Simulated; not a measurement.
# Simulated STM of silicene, 2 layers, AA, part 3 of 4

Aim: Tersoff-Hamann images and vacuum spectra of silicene, 2 layers, AA.

Plane-wave DFT, LDA, built-in PAW (the session's first sound run).

So far. Step 2 (Relaxation): The lattice constant a goes from 3.870 to 3.702 Å.

**3. Images and spectra (continued)**

Level of this step: plane-wave DFT, LDA, built-in PAW; Tersoff-Hamann images.

Band density in the ca plane at fractional y = 0.333, with atoms of Si within 0.2 Å of it.

Ten steps, logarithmic in the rise over the least value, from '0' (0.00 Å⁻³) to '9' (0.17 Å⁻³), each cell a mean:
```
00000000000001235678888766678877654321000000
00000000000001246799888777778876543210000000
00000000000001246899767888766765432210000000
00000000000001246899767888766665432210000000
00000000000001246899888777777876543210000000
00000000000001235688888766678877654321000000
00000000000000124567777765567777765321000000
00000000000000123455677765566777765421000000
00000000000000123445677765566777765421000000
00000000000000124566777765567777765321000000
```
Columns run along c (16.0 Å, from fractional 0.05 to 0.83 of the cell), rows up along a (3.7 Å). Atoms in or near the plane, at fractional coordinates: Si at (0.41, 0.67), Si at (0.54, 0.67).

Band density in the ca plane at fractional y = 0.333, with atoms of Si within 0.2 Å of it.

Ten steps, logarithmic in the rise over the least value, from '0' (0.00 Å⁻³) to '9' (0.18 Å⁻³), each cell a mean:
```
00000000000001235688988876788887654321000000
00000000000001246799988877778886543210000000
00000000000001246899777888766776432210000000
00000000000001246899767888766776432210000000
00000000000001246899888877778886543210000000
00000000000001235689998876788887654321000000
00000000000000124567888776678888765321000000
00000000000000123456677765567788765421000000
00000000000000123456677765567788765421000000
00000000000000124567788766677888765321000000
```
Columns run along c (16.0 Å, from fractional 0.05 to 0.83 of the cell), rows up along a (3.7 Å). Atoms in or near the plane, at fractional coordinates: Si at (0.41, 0.67), Si at (0.54, 0.67).

By hand: a state at energy E under a flat barrier decays with κ = 0.512 √(barrier in eV) Å⁻¹. For the window at +1.2 V the mean barrier is 4.82 − (+0.60) = 4.22 eV, so κ = 1.05 Å⁻¹ for states at the zone centre; the fit gives 1.18 Å⁻¹. It is larger, as for states with momentum along the surface, which decay faster.

Over the biases and setpoints the corrugation runs from 0.053 to 0.44 Å.

**4. Another functional: hamiltonian.xc = "pbe"**

This step: plane-wave DFT, PBE, built-in PAW; Tersoff-Hamann images, but for the change named below.

The geometry is kept and the functional is PBE; other changes against the main runs: but for the change named below files.

input.yaml

```yaml
crystal:
  lattice:
    - [3.7020422261, 0.0, 0.0]
    - [-1.851021113, 3.2060626137, 0.0]
    - [0.0, 0.0, 20.6129412689]
  atoms:
    - { symbol: Si, position: [0.6666666667, 0.3333333333, 0.4123623062] }
    - { symbol: Si, position: [0.3333333333, 0.6666666667, 0.4594628112] }
    - { symbol: Si, position: [0.6666666667, 0.3333333333, 0.5405371888] }
    - { symbol: Si, position: [0.3333333333, 0.6666666667, 0.5876376938] }
kpoints:
  mp_grid: { grid: [18, 18, 1] }
hamiltonian:
  xc: pbe
scf:
  occupations: { method: fermi_dirac, width: 0.05 }
  convergence: { dr2_threshold: 1.0e-09 }
  n_extra_bands: 10
efield:
  axis: 3
  dipole_correction: true
  ramp_position: 0.97
  ramp_width: 0.06
output:
  band_densities: [{ e_range: [-2.0, 0] }, { e_range: [0, 2.0] }]
  write_potential: true
  write_density: true
  volumetric_format: npy
```

Run with:

```
dft run input.yaml --threads 2 --pin off --max-ram 3072MiB --backend cpu --events-out ev --progress --plain --runs-dir out
```

Numbers of over 12 decimals in the logs are rounded to 6 here.

The program printed:

```text
[...]
Crystal: 4 atoms, lattice volume = 244.655 Å³
Basis set: ecut = 420 eV, 4785 PW (Γ)
Bands: 18, of which v1, the nominal top of the filled ones, is band 8 counted from 1 (7 counted from 0)
Symmetry: 6 space group operations
k-points: 37 of 324 (time reversal used)
[...]
SCF iter   1: F=—  HF=-2541.145767 eV  |F-HF|=—  |Δ(HF+E_count)|=         —  Δρ=1.81e-3  dr2=3.64e-2  ethr=1.77e-3  p=0.000 e·Å  D=6.55e-15 V/Å  ΔV_dip=-0.00 eV  dr2_dipole=4.20e-8  V_vac-E_F(+/−)=4.40/4.40 eV  ⟨swp⟩=8.6  Hψ=5428  notcnv=0  defer=24
[...]
SCF iter  10: F=-2541.143191 eV  HF=-2541.143191 eV  |F-HF|=5.95e-10  |Δ(HF+E_count)|=   1.16e-9  Δρ=2.78e-7  dr2=7.12e-10  ethr=6.25e-12  p=-0.000 e·Å  D=-4.17e-7 V/Å  ΔV_dip=0.00 eV  dr2_dipole=1.46e-11  V_vac-E_F(+/−)=4.61/4.61 eV  ⟨swp⟩=10.9  Hψ=3705  notcnv=0
SCF 1 converged in 10 iterations: F = -2541.143191 eV  dr2 = 7.12e-10
[...]
SCF converged after 10 iterations
Free energy (F): -2541.143191 eV
[...]
Internal energy: -2541.134009 eV  (E = F + TS)
E sigma→0 (E₀):  -2541.138600 eV
Entropy (-TS):   -0.009182 eV (-2.295 meV/atom)
Fermi energy:    -0.994843 eV
Dipole field:    D = 0.000004 V/Å  (p = 0.000006 e·Å, saw-weighted, corrected)
Work function:   Φ+ = 4.6143 eV   Φ− = 4.6143 eV
[...]
--- Band table (eV; the first three rows and the last of 37) ---
  k-point 0: bands = [... 4 lower, -2.6941, -2.5036, -0.8179, -0.5511, -0.5511, 0.7062, 1.2854, 1.2854, ... 6 higher]
  k-point 1: bands = [... 4 lower, -2.7856, -2.4696, -0.9296, -0.6363, -0.4015, 0.8238, 1.2662, 1.4541, ... 6 higher]
  k-point 2: bands = [... 4 lower, -3.0189, -2.3758, -1.7300, -0.8555, 0.0264, 1.0079, 1.4863, 1.9183, ... 6 higher]
  k-point 36: bands = [... 4 lower, -6.7966, -4.4868, -3.2273, -3.2273, 0.6282, 1.3150, 1.3150, 4.4200, ... 6 higher]
--- Band densities, each state counted as filled ---
  window                                       electrons  max residual (eV)  cut levels
  e_range: [-2, 0]                              3.740741             8.9e-6           0
  e_range: [0, 2]                               2.944444             4.7e-4           0
```

It took 20 s on 2 threads of Arm Neoverse N1, shared host; peak memory 0.49 GiB.

Numbers from this step:

```yaml
energy_at_zero_smearing: -2541.1386 eV
work_function_upper_face: 4.614 eV
dipole_along_the_normal: 5.72e-6 e·Å
decay_constant_at_minus_2_v: 1.272 Å⁻¹
decay_constant_at_plus_2_v: 0.9645 Å⁻¹
```

Tip height over the top atom over a1 and a2. Constant current at the density 4.051e-04 e/Å^3, sample bias -2 V.

Values in Å, 12 rows by 16 columns, each cell a mean:
```
2.85 2.88 2.93 2.97 3.02 3.06 3.08 3.09 3.09 3.07 3.04 3.00 2.96 2.91 2.87 2.85
2.90 2.94 3.00 3.05 3.10 3.13 3.15 3.15 3.14 3.11 3.07 3.02 2.96 2.91 2.87 2.87
2.95 3.01 3.07 3.12 3.16 3.18 3.19 3.18 3.16 3.12 3.07 3.01 2.94 2.90 2.88 2.89
3.00 3.06 3.12 3.16 3.19 3.20 3.20 3.18 3.15 3.10 3.04 2.97 2.91 2.88 2.89 2.93
3.03 3.09 3.14 3.18 3.20 3.20 3.18 3.15 3.11 3.05 2.98 2.91 2.87 2.86 2.90 2.96
3.05 3.10 3.14 3.16 3.17 3.16 3.14 3.10 3.04 2.97 2.91 2.85 2.83 2.85 2.91 2.97
3.04 3.08 3.11 3.13 3.12 3.10 3.07 3.02 2.96 2.88 2.82 2.79 2.80 2.84 2.91 2.97
3.01 3.04 3.06 3.06 3.05 3.02 2.98 2.92 2.87 2.80 2.77 2.76 2.79 2.84 2.91 2.96
2.97 2.98 2.99 2.98 2.97 2.94 2.90 2.85 2.81 2.78 2.77 2.78 2.81 2.85 2.90 2.93
2.91 2.92 2.92 2.91 2.90 2.88 2.86 2.85 2.84 2.83 2.83 2.84 2.85 2.86 2.88 2.90
2.87 2.87 2.87 2.87 2.88 2.89 2.90 2.91 2.92 2.92 2.91 2.90 2.89 2.88 2.87 2.87
2.84 2.85 2.87 2.90 2.93 2.97 2.99 3.01 3.01 3.00 2.99 2.96 2.93 2.90 2.87 2.85
```
Columns: a1 from 0 to 0.96; rows upwards: a2 from 0 to 0.96.

Tip height over the top atom over a1 and a2. Constant current at the density 6.266e-04 e/Å^3, sample bias +2 V.

Ten even steps from '_' (2.81 Å) to '@' (3.10 Å):
```
____..::--==++****##%%%%%%%%%%##****++==--::..____
__..::::==++****##%%%%%%%%%%%%##****++==::::..____
..::::--==++**##%%%%%%@@%%%%%%##**++==--::::......
::--====++**##%%%%@@@@@@@@%%%%##**++====--::......
--==++++**##%%%%@@@@@@@@@@%%%%##**++++==--::::::::
==++****##%%%%@@@@@@@@@@@@%%%%##****++==----------
++****##%%%%@@@@@@@@@@@@@@%%%%##****++============
****##%%%%@@@@@@@@@@@@@@@@%%%%##****++++======++++
####%%%%@@@@@@@@@@@@@@@@@@%%%%####****++++++++****
##%%%%%%@@@@@@@@@@@@@@@@%%%%%%####**************##
##%%%%@@@@@@@@@@@@@@@@@@%%%%######************####
%%%%%%%%@@@@@@@@@@@@%%%%%%%%########******########
%%%%%%%%%%%%%%%%%%%%%%%%%%########################
##%%%%%%%%%%%%%%%%%%%%############################
##################################################
##****************################################
******++++++************####################******
++++++====++++++++********##############********++
======--========++++******############******++++==
----::::------====++******##########******++====--
::::::::::::--====++****############****++====--::
..........::--====++****##########****++====--::..
______....::--==++****############****++==--::....
______....::--==++**##############**++==--::....__
______..::--==++**######%%%%######**++==--::..____
```
Columns: a1 from 0 to 0.96; rows upwards: a2 from 0 to 0.96.

The work function comes to 4.61 eV, -0.21 eV from the first level.

**5. Another functional: hamiltonian.xc = "rpbe"**

This step: plane-wave DFT, RPBE, built-in PAW; Tersoff-Hamann images, but for the change named below.

The geometry is kept and the functional is RPBE; other changes against the main runs: but for the change named below files.

input.yaml, as its differences from that of step 4:

```diff
@@ -13,3 +13,3 @@
 hamiltonian:
-  xc: pbe
+  xc: rpbe
 scf:
```

The program printed:

```text
[...]
Crystal: 4 atoms, lattice volume = 244.655 Å³
Basis set: ecut = 420 eV, 4785 PW (Γ)
Bands: 18, of which v1, the nominal top of the filled ones, is band 8 counted from 1 (7 counted from 0)
Symmetry: 6 space group operations
k-points: 37 of 324 (time reversal used)
[...]
SCF iter   1: F=—  HF=-2553.577854 eV  |F-HF|=—  |Δ(HF+E_count)|=         —  Δρ=2.35e-3  dr2=5.14e-2  ethr=1.77e-3  p=0.000 e·Å  D=6.55e-15 V/Å  ΔV_dip=-0.00 eV  dr2_dipole=5.32e-8  V_vac-E_F(+/−)=4.29/4.29 eV  ⟨swp⟩=8.5  Hψ=5398  notcnv=0  defer=23
[...]
SCF iter  11: F=-2553.573483 eV  HF=-2553.573483 eV  |F-HF|=7.87e-11  |Δ(HF+E_count)|=   1.03e-9  Δρ=8.16e-8  dr2=8.81e-11  ethr=6.25e-12  p=-0.000 e·Å  D=-1.76e-7 V/Å  ΔV_dip=0.00 eV  dr2_dipole=3.17e-12  V_vac-E_F(+/−)=4.53/4.53 eV  ⟨swp⟩=10.8  Hψ=3697  notcnv=0
SCF 1 converged in 11 iterations: F = -2553.573483 eV  dr2 = 8.81e-11
[...]
SCF converged after 11 iterations
Free energy (F): -2553.573483 eV
[...]
Internal energy: -2553.564523 eV  (E = F + TS)
E sigma→0 (E₀):  -2553.569003 eV
Entropy (-TS):   -0.008960 eV (-2.240 meV/atom)
Fermi energy:    -0.902686 eV
Dipole field:    D = 0.000002 V/Å  (p = 0.000003 e·Å, saw-weighted, corrected)
Work function:   Φ+ = 4.5265 eV   Φ− = 4.5265 eV
[...]
--- Band table (eV; the first three rows and the last of 37) ---
  k-point 0: bands = [... 4 lower, -2.6330, -2.4117, -0.6889, -0.4805, -0.4805, 0.7808, 1.3512, 1.3512, ... 6 higher]
  k-point 1: bands = [... 4 lower, -2.7248, -2.3791, -0.8559, -0.5661, -0.2816, 0.8974, 1.3365, 1.5204, ... 6 higher]
  k-point 2: bands = [... 4 lower, -2.9587, -2.2866, -1.6528, -0.7860, 0.1319, 1.0819, 1.5730, 1.9859, ... 6 higher]
  k-point 36: bands = [... 4 lower, -6.7303, -4.4140, -3.1594, -3.1594, 0.7248, 1.4052, 1.4052, 4.5609, ... 6 higher]
--- Band densities, each state counted as filled ---
  window                                       electrons  max residual (eV)  cut levels
  e_range: [-2, 0]                              3.666667             7.7e-6           0
  e_range: [0, 2]                               2.981481             4.0e-4           0
```

It took 20 s on 2 threads; peak memory 0.49 GiB.

Numbers from this step:

* energy at zero smearing: -2553.5690 eV
* work function, upper face: 4.527 eV
* dipole along the normal: 2.69e-6 e·Å
* decay constant at -2 V: 1.258 Å⁻¹
* decay constant at +2 V: 0.9035 Å⁻¹

Tip height over the top atom over a1 and a2. Constant current at the density 4.265e-04 e/Å^3, sample bias -2 V.

Ten even steps from '0' (2.74 Å) to '9' (3.21 Å):
```
1223345566677766655433221
2233456677777777665433222
2334566778888877665433222
3345677888888887765433222
3456778899999887765433223
4566788999999887665432223
4567889999999887654332233
5677899999999877654322234
5678899999998876543322334
5678899999988765443222344
6778899999887765432222345
6778899998877654321112345
6778888888776543211112345
6677888877665432100012345
5677777776554321000012345
5666776665443210000012344
5566666554432100000012344
4555555443321100000112334
4444444333221100001122333
3333333322221111111222233
3333332222222222222222223
2222222223333333333322222
2222222333444444443332222
1122233344455555444333222
1122334455566665554433221
```
Columns: a1 from 0 to 0.96; rows upwards: a2 from 0 to 0.96.

Tip height over the top atom over a1 and a2. Constant current at the density 7.836e-04 e/Å^3, sample bias +2 V.

Values in Å, 12 rows by 16 columns, each cell a mean:
```
2.82 2.85 2.90 2.95 2.99 3.03 3.05 3.06 3.06 3.04 3.01 2.98 2.93 2.88 2.84 2.82
2.88 2.91 2.96 3.00 3.04 3.07 3.08 3.08 3.07 3.05 3.02 2.97 2.93 2.89 2.86 2.85
2.94 2.97 3.02 3.05 3.08 3.09 3.10 3.09 3.08 3.05 3.02 2.97 2.94 2.91 2.90 2.91
2.99 3.02 3.06 3.08 3.10 3.11 3.11 3.09 3.08 3.05 3.02 2.98 2.96 2.94 2.95 2.96
3.03 3.06 3.08 3.09 3.10 3.10 3.10 3.08 3.07 3.04 3.02 2.99 2.98 2.98 2.99 3.00
3.05 3.06 3.08 3.09 3.09 3.09 3.08 3.06 3.05 3.03 3.01 3.00 3.00 3.00 3.01 3.03
3.04 3.05 3.05 3.06 3.06 3.05 3.05 3.04 3.03 3.02 3.01 3.01 3.01 3.01 3.02 3.03
3.01 3.01 3.01 3.01 3.01 3.01 3.01 3.01 3.01 3.01 3.01 3.01 3.01 3.01 3.01 3.01
2.96 2.95 2.95 2.95 2.96 2.97 2.98 2.99 3.00 3.01 3.01 3.01 3.00 2.99 2.98 2.97
2.90 2.89 2.89 2.90 2.92 2.95 2.97 2.99 3.01 3.01 3.01 3.00 2.98 2.96 2.94 2.92
2.84 2.84 2.85 2.88 2.92 2.95 2.98 3.01 3.02 3.02 3.01 2.99 2.96 2.93 2.89 2.86
2.81 2.82 2.85 2.90 2.94 2.98 3.01 3.03 3.04 3.03 3.01 2.98 2.94 2.90 2.85 2.82
```
Columns: a1 from 0 to 0.96; rows upwards: a2 from 0 to 0.96.

The work function comes to 4.53 eV, -0.29 eV from the first level.

**6. Another functional: hamiltonian.xc = "hse06"**

This step: plane-wave DFT, HSE06, built-in PAW; Tersoff-Hamann images, but for the change named below.

The geometry is kept and the functional is HSE06; other changes against the main runs: but for the change named below files and k-mesh 18×18×1 → 8×8×1.

input.yaml, as its differences from that of step 5:

```diff
@@ -11,5 +11,5 @@
 kpoints:
-  mp_grid: { grid: [18, 18, 1] }
+  mp_grid: { grid: [8, 8, 1] }
 hamiltonian:
-  xc: rpbe
+  xc: hse06
 scf:
```

The program printed:

```text
[...]
Crystal: 4 atoms, lattice volume = 244.655 Å³
Basis set: ecut = 420 eV, 4785 PW (Γ)
Bands: 18, of which v1, the nominal top of the filled ones, is band 8 counted from 1 (7 counted from 0)
Symmetry: 6 space group operations
k-points: 10 of 64 (time reversal used)
[...]
k-point 9: bands = [... 4 lower, -7.4353, -4.8744, -4.1684, -3.2880, 0.9451, 1.4195, 1.9109, 3.2396, ... 6 higher]
--- Band densities, each state counted as filled ---
  window                                       electrons  max residual (eV)  cut levels
  e_range: [-2, 0]                              3.218750             6.9e-5           0
  e_range: [0, 2]                               2.250000             6.1e-4           0
[key lines of the parts left out:]
Free energy (F): -2542.761057 eV
Fermi energy:    -1.111396 eV
Dipole field:    D = -0.000000 V/Å  (p = -0.000000 e·Å, saw-weighted, corrected)
Work function:   Φ+ = 4.7502 eV   Φ− = 4.7502 eV
```

Wall time 2 min (2 threads); peak memory 2.7 GiB.

The work function comes to 4.75 eV, -0.07 eV from the first level.

**7. A changed input**

This step: plane-wave DFT, LDA, built-in PAW; Tersoff-Hamann images.

A run with a changed input: it repeats the earlier run that gave the images with kpoints.mp_grid.grid from [18, 18, 1] to [5, 5, 1]; its output block differs too.

input.yaml, as its differences from that of step 6:

```diff
@@ -11,5 +11,5 @@
 kpoints:
-  mp_grid: { grid: [8, 8, 1] }
+  mp_grid: { grid: [5, 5, 1] }
 hamiltonian:
-  xc: hse06
+  xc: lda
 scf:
```

The program printed:

```text
[...]
Crystal: 4 atoms, lattice volume = 244.655 Å³
Basis set: ecut = 420 eV, 4785 PW (Γ)
Bands: 18, of which v1, the nominal top of the filled ones, is band 8 counted from 1 (7 counted from 0)
Symmetry: 6 space group operations
k-points: 5 of 25 (time reversal used)
[...]
SCF iter   1: F=—  HF=-2432.341667 eV  |F-HF|=—  |Δ(HF+E_count)|=         —  Δρ=2.25e-3  dr2=1.46e-2  ethr=1.77e-3  p=0.000 e·Å  D=6.55e-15 V/Å  ΔV_dip=-0.00 eV  dr2_dipole=2.81e-7  V_vac-E_F(+/−)=4.84/4.84 eV  ⟨swp⟩=8.6  Hψ=705  notcnv=0  defer=3
[...]
SCF iter   8: F=-2432.340516 eV  HF=-2432.340516 eV  |F-HF|=3.81e-10  |Δ(HF+E_count)|=   1.00e-8  Δρ=3.12e-7  dr2=6.01e-10  ethr=6.25e-12  p=-0.000 e·Å  D=-8.77e-7 V/Å  ΔV_dip=0.00 eV  dr2_dipole=4.18e-11  V_vac-E_F(+/−)=5.01/5.01 eV  ⟨swp⟩=12.0  Hψ=446  notcnv=0
SCF 1 converged in 8 iterations: F = -2432.340516 eV  dr2 = 6.01e-10
[...]
SCF converged after 8 iterations
Free energy (F): -2432.340516 eV
[...]
Internal energy: -2432.312654 eV  (E = F + TS)
E sigma→0 (E₀):  -2432.326585 eV
Entropy (-TS):   -0.027862 eV (-6.966 meV/atom)
Fermi energy:    -1.401066 eV
Dipole field:    D = 0.000007 V/Å  (p = 0.000009 e·Å, saw-weighted, corrected)
Work function:   Φ+ = 5.0137 eV   Φ− = 5.0139 eV
[...]
--- Band table (eV; the first three rows and the last of 5) ---
  k-point 0: bands = [... 4 lower, -2.8275, -2.7022, -1.0467, -0.7197, -0.7197, 0.5061, 1.1297, 1.1297, ... 6 higher]
  k-point 1: bands = [... 4 lower, -3.6312, -3.4028, -2.3090, -1.4779, -0.4804, 1.0989, 1.4833, 2.3532, ... 6 higher]
  k-point 2: bands = [... 4 lower, -4.8956, -4.4354, -2.3707, -2.2515, -1.4031, -0.0447, 1.0967, 1.8139, ... 6 higher]
  k-point 4: bands = [... 4 lower, -6.3352, -4.1146, -3.9381, -2.9208, 0.4061, 1.1055, 1.3965, 1.6137, ... 6 higher]
--- Band densities, each state counted as filled ---
  window                                       electrons  max residual (eV)  cut levels
  e_range: [-2, 0]                              4.080000             8.6e-6           0
  e_range: [0, 2]                               2.240000             4.9e-4           0
```

The job ended after 3.2 s (2 threads; peak memory 0.34 GiB; 5.4 s of CPU time).

| quantity | this run | earlier run | difference |
| --- | --- | --- | --- |
| work function, upper face (eV) | 5.014 | 4.820 | 0.19 |
| decay constant at -2 V (Å⁻¹) | 1.300 | 1.298 | 0.0023 |
| corrugation at -2 V, setpoint from 3 Å (Å) | 0.4306 | 0.4226 | 0.0080 |
| decay constant at +2 V (Å⁻¹) | 1.020 | 1.007 | 0.013 |
| corrugation at +2 V, setpoint from 3 Å (Å) | 0.2990 | 0.2494 | 0.050 |

What moves beyond 0.01 in its unit (for the dipole 0.5 % and 5e-5 e·Å, for corrugations under 0.1 Å a tenth of their size): work function, upper face (+0.194 eV), corrugation at +2 V, setpoint from 3 Å (+0.0497 Å) and decay constant at +2 V (+0.0133 Å⁻¹).

The change shows in the results, which are not taken further.

[end of part 3 of 4]

[Logs are printed without paths, hosts, clocks, repeated set-up lines and the standing remarks that a program may print on its own settings, such as how far it seeks lower states.]

[Hosts, paths, dates, database ids (printed as entryN), source tags and the programs' standing remarks are cut or masked in the printed files.]
